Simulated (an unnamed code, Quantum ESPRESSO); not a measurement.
# Sc2AsP (invented, CuAu-ordered zincblende type): band edges in two programs

How far can the band-edge numbers of Sc2AsP (invented, CuAu-ordered zincblende type) be trusted? Compute them twice, with different programs.

Program: Quantum ESPRESSO 7.5 and the unnamed code. Level of theory: DFT PBEsol, scalar-relativistic, plane waves, GBRV ultrasoft pseudopotentials, in the first sound run; inputs show where later runs differ. Results are calculated unless marked as measured.

## (1) Starting point

It takes space group P-4m2 (No. 115, tetragonal). The conventional cell has a = 4.219 Å, b = 4.219 Å, c = 5.929 Å, α = 90.00°, β = 90.00°, γ = 90.00°. Nearest to P lie 4 Sc at 2.54 Å. Nearest to As lie 4 Sc at 2.61 Å. Sc has 2 P at 2.54 Å and 2 As at 2.61 Å nearest. Farther neighbours are not listed.

As a file:

```cif
data_structure
_symmetry_space_group_name_H-M 'P 1'
_symmetry_Int_Tables_number 1
_cell_length_a 4.2185
_cell_length_b 4.2185
_cell_length_c 5.9288
_cell_angle_alpha 90.000
_cell_angle_beta 90.000
_cell_angle_gamma 90.000
_cell_volume 105.51
loop_
_atom_site_label
_atom_site_type_symbol
_atom_site_fract_x
_atom_site_fract_y
_atom_site_fract_z
_atom_site_occupancy
P1 P 0.00000 0.00000 0.00000 1
As2 As 0.50000 0.50000 0.50000 1
Sc3 Sc 0.00000 0.50000 0.24019 1
Sc4 Sc 0.50000 0.00000 0.75981 1
```

## (2) Ground state, Quantum ESPRESSO

The self-consistent density of the unstrained cell, on which its band runs build.

scf.in reads:

```
 &control
    calculation='scf',
    prefix='x',
    outdir='./tmp',
    pseudo_dir='./pseudo',
    tprnfor=.true.,
    tstress=.true.,
 /
 &system
    ibrav=0,
    nat=4,
    ntyp=3,
    ecutwfc=40.0,
    ecutrho=240.0,
    occupations='fixed',
    nbnd=18,
 /
 &electrons
    conv_thr=1.0d-12,
    mixing_beta=0.7,
    electron_maxstep=100,
 /
ATOMIC_SPECIES
 P      30.9738  P.upf
 As     74.9216  As.upf
 Sc     44.9559  Sc.upf
CELL_PARAMETERS angstrom
     4.218539363    0.000000000    0.000000000
     0.000000000    4.218539363    0.000000000
     0.000000000    0.000000000    5.928812734
ATOMIC_POSITIONS crystal
 P      0.000000000   0.000000000   0.000000000
 As     0.500000000   0.500000000   0.500000000
 Sc     0.000000000   0.500000000   0.240185600
 Sc     0.500000000   0.000000000   0.759814400
K_POINTS automatic
 6 6 4 0 0 0
```

Run with:

```
OMP_NUM_THREADS=1 mpirun -n 4 pw.x -nk 4 -in scf.in > scf.out
```

Output:

```text
Program PWSCF v.7.5

     This program is part of the open-source Quantum ESPRESSO suite
     for quantum simulation of materials; please cite
         "P. Giannozzi et al., J. Phys.:Condens. Matter 21 395502 (2009);
         "P. Giannozzi et al., J. Phys.:Condens. Matter 29 465901 (2017);
         "P. Giannozzi et al., J. Chem. Phys. 152 154105 (2020);
     in publications or presentations arising from this work. More details at

     Message from routine setup:
     using ibrav=0 with symmetry is DISCOURAGED, use correct ibrav instead

     G-vector sticks info
     --------------------
     sticks:   dense  smooth     PW     G-vecs:    dense   smooth      PW
     Sum        1209     805    241                44631    24273    4065

     Using Slab Decomposition

     bravais-lattice index     =            0
     lattice parameter (alat)  =       7.9719  a.u.
     unit-cell volume          =     712.0140 (a.u.)^3
     number of atoms/cell      =            4
     number of atomic types    =            3
     number of electrons       =        32.00
     number of Kohn-Sham states=           18
     kinetic-energy cutoff     =      40.0000  Ry
     charge density cutoff     =     240.0000  Ry
     scf convergence threshold =      1.0E-12
     mixing beta               =       0.7000
     number of iterations used =            8  plain     mixing
     Exchange-correlation= SLA  PW   PSX  PSC
                           (   1   4  10   8   0   0   0)

     celldm(1)=   7.971884  celldm(2)=   0.000000  celldm(3)=   0.000000
     celldm(4)=   0.000000  celldm(5)=   0.000000  celldm(6)=   0.000000

     crystal axes: (cart. coord. in units of alat)
               a(1) = (   1.000000   0.000000   0.000000 )
               a(2) = (   0.000000   1.000000   0.000000 )
               a(3) = (   0.000000   0.000000   1.405418 )

     reciprocal axes: (cart. coord. in units 2 pi/alat)
               b(1) = (  1.000000  0.000000  0.000000 )
               b(2) = (  0.000000  1.000000  0.000000 )
               b(3) = (  0.000000  0.000000  0.711532 )

     PseudoPot. # 1 for P  read from file:
     ./pseudo/P.upf
     Pseudo is Ultrasoft + core correction, Zval =  5.0
     Using radial grid of  903 points,  6 beta functions with:
                l(1) =   0
                l(2) =   0
                l(3) =   1
                l(4) =   1
                l(5) =   2
                l(6) =   2
     Q(r) pseudized with  8 coefficients,  rinner =    1.300   1.300   1.300
                                                       1.300   1.300

     PseudoPot. # 2 for As read from file:
     ./pseudo/As.upf
     Pseudo is Ultrasoft + core correction, Zval =  5.0
     Using radial grid of  875 points,  6 beta functions with:
                l(1) =   0
                l(2) =   0
                l(3) =   1
                l(4) =   1
                l(5) =   2
                l(6) =   2
     Q(r) pseudized with  8 coefficients,  rinner =    1.300   1.300   1.300
                                                       1.300   1.300

     PseudoPot. # 3 for Sc read from file:
     ./pseudo/Sc.upf
     Pseudo is Ultrasoft + core correction, Zval = 11.0
     Using radial grid of  849 points,  6 beta functions with:
                l(1) =   0
                l(2) =   0
                l(3) =   1
                l(4) =   1
                l(5) =   2
                l(6) =   2
     Q(r) pseudized with  6 coefficients,  rinner =    1.200   1.200   1.200
                                                       1.200   1.200

     atomic species   valence    mass     pseudopotential
     P                 5.00    30.97380     P ( 1.00)
     As                5.00    74.92160     As( 1.00)
     Sc               11.00    44.95590     Sc( 1.00)

      8 Sym. Ops. (no inversion) found

   Cartesian axes

     site n.     atom                  positions (alat units)
         1        P      tau(   1) = (   0.0000000   0.0000000   0.0000000  )
         2        As     tau(   2) = (   0.5000000   0.5000000   0.7027092  )
         3        Sc     tau(   3) = (   0.0000000   0.5000000   0.3375613  )
         4        Sc     tau(   4) = (   0.5000000   0.0000000   1.0678571  )

     number of k points=    30
                       cart. coord. in units 2pi/alat
        k(    1) = (   0.0000000   0.0000000   0.0000000), wk =   0.0138889
        k(    2) = (   0.0000000   0.0000000   0.1778830), wk =   0.0277778
        k(    3) = (   0.0000000   0.0000000  -0.3557659), wk =   0.0138889
        k(    4) = (   0.0000000   0.1666667   0.0000000), wk =   0.0555556
        k(    5) = (   0.0000000   0.1666667   0.1778830), wk =   0.1111111
        k(    6) = (   0.0000000   0.1666667  -0.3557659), wk =   0.0555556
        k(    7) = (   0.0000000   0.3333333   0.0000000), wk =   0.0555556
        k(    8) = (   0.0000000   0.3333333   0.1778830), wk =   0.1111111
        k(    9) = (   0.0000000   0.3333333  -0.3557659), wk =   0.0555556
        k(   10) = (   0.0000000  -0.5000000   0.0000000), wk =   0.0277778
        k(   11) = (   0.0000000  -0.5000000   0.1778830), wk =   0.0555556
        k(   12) = (   0.0000000  -0.5000000  -0.3557659), wk =   0.0277778
        k(   13) = (   0.1666667   0.1666667   0.0000000), wk =   0.0555556
        k(   14) = (   0.1666667   0.1666667   0.1778830), wk =   0.1111111
        k(   15) = (   0.1666667   0.1666667  -0.3557659), wk =   0.0555556
        k(   16) = (   0.1666667   0.3333333   0.0000000), wk =   0.1111111
[...]
k(   23) = (   0.3333333   0.3333333   0.1778830), wk =   0.1111111
        k(   24) = (   0.3333333   0.3333333  -0.3557659), wk =   0.0555556
        k(   25) = (   0.3333333  -0.5000000   0.0000000), wk =   0.0555556
        k(   26) = (   0.3333333  -0.5000000   0.1778830), wk =   0.1111111
        k(   27) = (   0.3333333  -0.5000000  -0.3557659), wk =   0.0555556
        k(   28) = (  -0.5000000  -0.5000000   0.0000000), wk =   0.0138889
        k(   29) = (  -0.5000000  -0.5000000   0.1778830), wk =   0.0277778
        k(   30) = (  -0.5000000  -0.5000000  -0.3557659), wk =   0.0138889

     Dense  grid:    44631 G-vectors     FFT dimensions: (  40,  40,  60)

     Smooth grid:    24273 G-vectors     FFT dimensions: (  36,  36,  45)

     Check: negative core charge=   -0.000002

     Initial potential from superposition of free atoms

     starting charge      31.9951, renormalised to      32.0000
     Starting wfcs are   34 randomized atomic wfcs

     per-process dynamical memory:    65.1 Mb

     Self-consistent Calculation

     iteration #  1     ecut=    40.00 Ry     beta= 0.70
[...]
iteration # 12     ecut=    40.00 Ry     beta= 0.70
     Davidson diagonalization with overlap
     ethr =  1.92E-10,  avg # of iterations =  4.2

     total energy              =    -244.20260315 Ry
     estimated scf accuracy    <       0.00000003 Ry

     iteration # 13     ecut=    40.00 Ry     beta= 0.70
     Davidson diagonalization with overlap
     ethr =  9.64E-11,  avg # of iterations =  1.7

     total energy              =    -244.20260314 Ry
     estimated scf accuracy    <       0.00000002 Ry

     iteration # 14     ecut=    40.00 Ry     beta= 0.70
     Davidson diagonalization with overlap
     ethr =  6.39E-11,  avg # of iterations =  2.9

     total energy              =    -244.20260315 Ry
     estimated scf accuracy    <          1.8E-09 Ry

     iteration # 15     ecut=    40.00 Ry     beta= 0.70
     Davidson diagonalization with overlap
     ethr =  5.57E-12,  avg # of iterations =  7.6

     total energy              =    -244.20260315 Ry
     estimated scf accuracy    <          1.1E-09 Ry

     iteration # 16     ecut=    40.00 Ry     beta= 0.70
     Davidson diagonalization with overlap
     ethr =  3.46E-12,  avg # of iterations =  3.6

     total energy              =    -244.20260315 Ry
     estimated scf accuracy    <          5.9E-11 Ry

     iteration # 17     ecut=    40.00 Ry     beta= 0.70
     Davidson diagonalization with overlap
     ethr =  1.85E-13,  avg # of iterations =  8.7

     total energy              =    -244.20260315 Ry
     estimated scf accuracy    <          1.6E-10 Ry

     iteration # 18     ecut=    40.00 Ry     beta= 0.70
     Davidson diagonalization with overlap
     ethr =  1.85E-13,  avg # of iterations =  1.2

     total energy              =    -244.20260315 Ry
     estimated scf accuracy    <          9.8E-11 Ry

     iteration # 19     ecut=    40.00 Ry     beta= 0.70
     Davidson diagonalization with overlap
     ethr =  1.85E-13,  avg # of iterations =  3.7

     End of self-consistent calculation

          k = 0.0000 0.0000 0.0000 (  2987 PWs)   bands (ev):

   -43.5246 -43.5213 -22.2770 -22.2537 -22.2537 -22.2358 -22.2272 -22.2272
    -4.3194  -3.1416   2.6891   4.2465   4.2465   4.3138   4.8768   4.8768
     6.3228   7.6517

          k = 0.0000 0.0000 0.1779 (  3023 PWs)   bands (ev):

   -43.5242 -43.5218 -22.2712 -22.2527 -22.2527 -22.2419 -22.2283 -22.2283
    -4.1974  -3.2957   2.8251   3.9231   4.2791   4.2791   4.7825   4.7825
     6.4750   7.4624

          k = 0.0000 0.0000-0.3558 (  3030 PWs)   bands (ev):

   -43.5233 -43.5226 -22.2586 -22.2547 -22.2515 -22.2515 -22.2295 -22.2295
    -4.0098  -3.5151   3.2337   3.2979   4.3263   4.3263   4.6776   4.6776
     6.8637   6.9942

          k = 0.0000 0.1667 0.0000 (  3030 PWs)   bands (ev):

   -43.5242 -43.5213 -22.2742 -22.2582 -22.2529 -22.2380 -22.2328 -22.2275
    -4.2035  -3.1392   2.8894   3.9096   4.2928   4.3432   4.4339   4.8597
     6.4126   7.5224

          k = 0.0000 0.1667 0.1779 (  3035 PWs)   bands (ev):

   -43.5238 -43.5217 -22.2711 -22.2569 -22.2521 -22.2440 -22.2314 -22.2283
    -4.0972  -3.2657   2.9364   3.6287   4.3088   4.3245   4.4929   4.7751
     6.7079   7.5300

          k = 0.0000 0.1667-0.3558 (  3044 PWs)   bands (ev):

   -43.5231 -43.5225 -22.2648 -22.2597 -22.2511 -22.2472 -22.2319 -22.2293
    -3.9422  -3.4412   3.1719   3.1949   4.3240   4.3330   4.5228   4.6869
     7.0739   7.2044

          k = 0.0000 0.3333 0.0000 (  3032 PWs)   bands (ev):

   -43.5232 -43.5215 -22.2706 -22.2636 -22.2511 -22.2467 -22.2410 -22.2281
    -3.9277  -3.1682   3.3632   3.3978   3.6645   4.3107   4.3819   4.8380
     6.8124   7.3432

          k = 0.0000 0.3333 0.1779 (  3042 PWs)   bands (ev):

   -43.5230 -43.5218 -22.2751 -22.2622 -22.2508 -22.2482 -22.2364 -22.2284
    -3.8701  -3.2205   3.0017   3.1616   4.1020   4.3621   4.4724   4.7682
     7.1469   7.5485

          k = 0.0000 0.3333-0.3558 (  3022 PWs)   bands (ev):

[...]
7.5191   7.6660

          k = 0.0000-0.5000 0.0000 (  3052 PWs)   bands (ev):

[...]
7.3280   7.6021

          k = 0.0000-0.5000 0.1779 (  3024 PWs)   bands (ev):

[...]
7.5963   7.7057

          k = 0.0000-0.5000-0.3558 (  3012 PWs)   bands (ev):

[...]
7.8296   7.9209

          k = 0.1667 0.1667 0.0000 (  3035 PWs)   bands (ev):

[...]
6.4080   7.2582

          k = 0.1667 0.1667 0.1779 (  3035 PWs)   bands (ev):

[...]
k = 0.1667 0.1667-0.3558 (  3040 PWs)   bands (ev):

[...]
k = 0.1667 0.3333 0.0000 (  3043 PWs)   bands (ev):

[...]
k = 0.1667 0.3333 0.1779 (  3047 PWs)   bands (ev):

[...]
k = 0.1667 0.3333-0.3558 (  3032 PWs)   bands (ev):

[...]
k = 0.1667-0.5000 0.0000 (  3044 PWs)   bands (ev):

[...]
k = 0.1667-0.5000 0.1779 (  3048 PWs)   bands (ev):

[...]
k = 0.1667-0.5000-0.3558 (  3040 PWs)   bands (ev):

[...]
k = 0.3333 0.3333 0.0000 (  3048 PWs)   bands (ev):

[...]
k = 0.3333 0.3333 0.1779 (  3050 PWs)   bands (ev):

[...]
6.6495   6.8634

          k = 0.3333 0.3333-0.3558 (  3052 PWs)   bands (ev):

[...]
7.0086   7.1867

          k = 0.3333-0.5000 0.0000 (  3056 PWs)   bands (ev):

[...]
6.3800   6.5514

          k = 0.3333-0.5000 0.1779 (  3046 PWs)   bands (ev):

[...]
6.5553   6.7291

          k = 0.3333-0.5000-0.3558 (  3060 PWs)   bands (ev):

   -43.5216 -43.5216 -22.2765 -22.2652 -22.2612 -22.2485 -22.2460 -22.2379
    -3.5393  -3.0033   3.1959   3.3525   3.6732   3.9139   4.6908   4.6946
     6.7039   6.8968

          k =-0.5000-0.5000 0.0000 (  3048 PWs)   bands (ev):

   -43.5214 -43.5214 -22.2852 -22.2631 -22.2585 -22.2506 -22.2506 -22.2354
    -3.4734  -2.9332   2.6698   2.6698   4.8363   4.8363   4.8414   4.8481
     6.2240   6.4138

          k =-0.5000-0.5000 0.1779 (  3064 PWs)   bands (ev):

   -43.5214 -43.5214 -22.2817 -22.2621 -22.2607 -22.2506 -22.2506 -22.2378
    -3.4736  -2.9330   2.8978   2.8978   4.4197   4.4197   4.7432   4.7558
     6.2933   6.4885

          k =-0.5000-0.5000-0.3558 (  3080 PWs)   bands (ev):

   -43.5214 -43.5214 -22.2755 -22.2683 -22.2577 -22.2507 -22.2507 -22.2408
    -3.4738  -2.9328   3.3723   3.3723   3.7732   3.7732   4.6565   4.6739
     6.3521   6.5494

     highest occupied, lowest unoccupied level (ev):     4.8768    6.2240

!    total energy              =    -244.20260315 Ry
     estimated scf accuracy    <          9.5E-13 Ry

     The total energy is the sum of the following terms:
     one-electron contribution =    -103.88225670 Ry
     hartree contribution      =      57.82984484 Ry
     xc contribution           =     -63.55568301 Ry
     ewald contribution        =    -134.59450827 Ry

     convergence has been achieved in  19 iterations

     Forces acting on atoms (cartesian axes, Ry/au):

     atom    1 type  1   force =     0.00000000    0.00000000    0.00000000
     atom    2 type  2   force =     0.00000000    0.00000000    0.00000000
     atom    3 type  3   force =     0.00000000    0.00000000   -0.00000755
     atom    4 type  3   force =     0.00000000    0.00000000    0.00000755

     Total force =     0.000011     Total SCF correction =     0.000000

     Computing stress (Cartesian axis) and pressure

          total   stress  (Ry/bohr**3)                   (kbar)     P=       -0.66
  -0.00000448   0.00000000   0.00000000           -0.66        0.00        0.00
   0.00000000  -0.00000448   0.00000000            0.00       -0.66        0.00
   0.00000000   0.00000000  -0.00000449            0.00        0.00       -0.66

     Writing all to output data dir ./tmp/x.save/ :
     XML data file, charge density, pseudopotentials, collected wavefunctions

   JOB DONE.
```

Run time: 19 s. Hardware: 4 MPI ranks of Arm Neoverse V2, shared host; peak memory 0.11 GiB.

Numbers from this step:

```
free energy                  : -3322.5457 eV
energy per atom              : -830.6364 eV
volume per atom              : 26.38 Å³
pressure                     : -0.066 GPa
gap on the ground-state mesh : 1.347 eV
```

At this level the gap is 1.35 eV on the k-mesh of the self-consistent run, which can miss the band edges.

(Part 1 of 6 ends here.)

[Launcher and loader lines and one remark on files are left out of these logs.]

[Logs are printed without paths, hosts, clocks, repeated set-up lines and the standing remarks that a program may print on its own settings, such as how far it seeks lower states.]

[Hosts, paths, dates, database ids (printed as entryN), source tags and the programs' standing remarks are cut or masked in the printed files.]
